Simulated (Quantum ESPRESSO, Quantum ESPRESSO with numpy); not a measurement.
# CdH2 (invented, CdI2 type): deformation potentials from strained cells, part 2 of 2

What does a small strain do to the gap and valleys of CdH2 (invented, CdI2 type)? The cell was relaxed beforehand at this level; its volume lies 16.4 % under that of the starting entry.

Quantum ESPRESSO 7.5; DFT PBE, scalar-relativistic, plane waves, SG15 norm-conserving pseudopotentials.

So far. Step 2 (Ground state): At this level the gap is 1.63 eV on the k-mesh of the self-consistent run, which can miss the band edges. Step 3 (Effective masses): The refined gap is 1.601 eV, 33 meV under the value on the ground-state mesh, which misses an extremum.

### 13. Strained cell: along z, +1 % (continued)

From the highest filled level of the list; bands 1 to 11 are filled. Levels at the listed points:

```csv
k1,k2,k3,band 9 (eV),band 10 (eV),band 11 (eV),band 12 (eV),band 13 (eV),band 14 (eV)
0.3333,0.3333,0,-7.29,-1.22,-1.22,1.62,6.731,6.731
-0.4726,0.2363,0,-7.195,-3.906,0,3.306,5.351,7.194
-0.2363,-0.2363,0,-7.195,-3.906,0,3.306,5.351,7.194
-0.2363,0.4726,0,-7.195,-3.906,0,3.306,5.351,7.194
```

### 14. Ground state of the strained cell: along z, -1 %

The cell differs from the one that the last finished run ended in (c 5.208 → 5.105 Å).

Input file relax.in:

```
 &control
    calculation='relax',
    prefix='x',
    outdir='./tmp',
    pseudo_dir='./pseudo',
    tprnfor=.true.,
    tstress=.true.,
    forc_conv_thr=1.5d-04,
    etot_conv_thr=1.0d-06,
    nstep=40,
 /
 &system
    ibrav=0,
    nat=3,
    ntyp=2,
    ecutwfc=60.0,
    occupations='fixed',
    nbnd=13,
 /
 &electrons
    conv_thr=1.0d-10,
    mixing_beta=0.7,
    electron_maxstep=100,
 /
 &ions
 /
ATOMIC_SPECIES
 Cd    112.4140  Cd.upf
 H       1.0080  H.upf
CELL_PARAMETERS angstrom
     3.169670941    0.000000000    0.000000000
    -1.584835470    2.745015557    0.000000000
     0.000000000    0.000000000    5.104715792
ATOMIC_POSITIONS crystal
 Cd     0.000000000   0.000000000   0.000000000
 H      0.333333333   0.666666667   0.197676118
 H      0.666666667   0.333333333   0.802323882
K_POINTS automatic
 9 9 4 0 0 0
```

The run is started by

```sh
> OMP_NUM_THREADS=1 mpirun -n 4 pw.x -nk 4 -in relax.in > relax.out
```

Wall time 21 s (4 MPI ranks of Arm Neoverse V1, shared host); peak memory 0.14 GiB.

### 15. Strained cell: along z, -1 %

Input file bands.in:

```
 &control
  verbosity = 'high'
    calculation='bands',
    prefix='x',
    outdir='./tmp',
    pseudo_dir='./pseudo',
 /
 &system
  nbnd = 17
    ibrav=0,
    nat=3,
    ntyp=2,
    ecutwfc=60.0,
    occupations='fixed',
 /
 &electrons
  diago_full_acc = .true.
  diago_thr_init = 1.0d-9
    conv_thr=1.0d-10,
    mixing_beta=0.7,
    electron_maxstep=100,
 /
 ATOMIC_SPECIES
 Cd    112.4140  Cd.upf
 H       1.0080  H.upf
CELL_PARAMETERS angstrom
     3.169670941    0.000000000    0.000000000
    -1.584835470    2.745015557    0.000000000
     0.000000000    0.000000000    5.104715792
ATOMIC_POSITIONS crystal
 Cd     0.000000000   0.000000000   0.000000000
 H      0.333333333   0.666666667   0.199638016
 H      0.666666667   0.333333333   0.800361984
K_POINTS crystal
 4
   0.333333333  0.333333333  0.000000000 1
  -0.472561171  0.236280585  0.000000000 1
  -0.236280585 -0.236280585  0.000000000 1
  -0.236280585  0.472561171  0.000000000 1
```

The run is started by

```sh
> OMP_NUM_THREADS=1 mpirun -n 4 pw.x -nk 4 -in bands.in > bands.out
```

Elapsed: 0.99 s, on 4 MPI ranks; peak memory 0.14 GiB.

From the highest filled level of the list; bands 1 to 11 are filled. Levels at the listed points:

```csv
k1,k2,k3,band 9 (eV),band 10 (eV),band 11 (eV),band 12 (eV),band 13 (eV),band 14 (eV)
0.3333,0.3333,0,-7.308,-1.247,-1.247,1.581,6.776,6.776
-0.4726,0.2363,0,-7.213,-3.938,0,3.272,5.382,7.209
-0.2363,-0.2363,0,-7.213,-3.938,0,3.272,5.382,7.209
-0.2363,0.4726,0,-7.213,-3.938,0,3.272,5.382,7.209
```

### 16. Deformation potentials

Levels of different cells share no zero. Differences between bands need none; single edges are taken against the potential at the nuclei and a deep semicore band.

This step: DFT PBE, scalar-relativistic, plane waves, SG15 norm-conserving pseudopotentials (Quantum ESPRESSO with numpy post-processing).

Numbers from this step:

```
modulus for uniform scaling (Voigt)     : 24.9 GPa
conduction volume potential             : -3.585 eV, from the deepest semicore band
valence volume potential                : -1.323 eV, from the deepest semicore band
longitudinal constants                  : 67.1, 67.1, 2 GPa, along x, y and z of the run's Cartesian frame, ions relaxed
effective acoustic potentials           : 4.27, 2.13 eV, electrons and holes, as the scattering model takes them: the volume part, with a shear part where a uniaxial potential or b and d were obtained; below cubic symmetry the r.m.s. over the strain directions that were run, each counted once
bulk modulus                            : 1.9 GPa
volume deformation potential of the gap : -2.263 eV, dE_gap/dlnV
```

Central differences at +-0.01; hydro per unit volume strain; mean over a degenerate set; potential at the nuclei: smooth potential under a Gaussian of 0.2 Å, mean over atoms; neither reference gives absolute potentials. Deformation, by row:

```csv
strain,band,point,kx (Å⁻¹),ky (Å⁻¹),kz (Å⁻¹),"dE/d(strain), from the electrostatic potential at the nuclei (eV)",the same from the deepest semicore band (eV),lowest branch less the mean (eV),highest branch less the mean (eV)
hydro,conduction,K,0.661,1.144,0,-3.755,-3.585,-,-
hydro,valence,Γ-K 0.71,-0.937,0,0,-1.492,-1.323,-,-
xx,conduction,K,0.661,1.144,0,-6.182,-5.941,-,-
xx,valence,Γ-K 0.71,-0.937,0,0,-5.245,-5.004,-,-
xx,valence,Γ-K 0.71,-0.468,-0.811,0,-0.085,0.156,-,-
zz,conduction,K,0.661,1.144,0,1.1,1.116,-,-
zz,valence,Γ-K 0.71,-0.937,0,0,-0.861,-0.845,-,-
```

One per cent more volume, by uniform scaling, moves the gap of 1.60 eV by -23 meV.

### 17. What came out

```yaml
modulus_for_uniform_scaling_voigt: 24.9 GPa
conduction_volume_potential: -3.585 eV, from the deepest semicore band
valence_volume_potential: -1.323 eV, from the deepest semicore band
longitudinal_constants: 67.1, 67.1, 2 GPa, along x, y and z of the run's Cartesian frame, ions relaxed
effective_acoustic_potentials: 4.27, 2.13 eV, electrons and holes, as the scattering model takes them: the volume part, with a shear part where a uniaxial potential or b and d were obtained; below cubic symmetry the r.m.s. over the strain directions that were run, each counted once
bulk_modulus: 1.9 GPa
volume_deformation_potential_of_the_gap: -2.263 eV, dE_gap/dlnV
```

**Reading.** The gap changes by -2.26 eV per unit of uniform volume strain; no pressure coefficient is given, since the simple scheme used here fails for monoclinic and triclinic cells, for very soft cells and where levels near the edge can cross. Uniform shrinking of the cell opens the gap. Differences between bands need no reference. Shifts of a single edge depend on the reference, and neither one used here is absolute. Spin–orbit coupling is left out, which can shift and split bands of the heavier elements. The structure was built on a prototype and is not known to exist; its stability against other structures was not tested.

[Launcher and loader lines and one remark on files are left out of these logs.]

[Logs are printed without paths, hosts, clocks, repeated set-up lines and the standing remarks that a program may print on its own settings, such as how far it seeks lower states.]

[Hosts, paths, dates, database ids (printed as entryN), source tags and the programs' standing remarks are cut or masked in the printed files.]
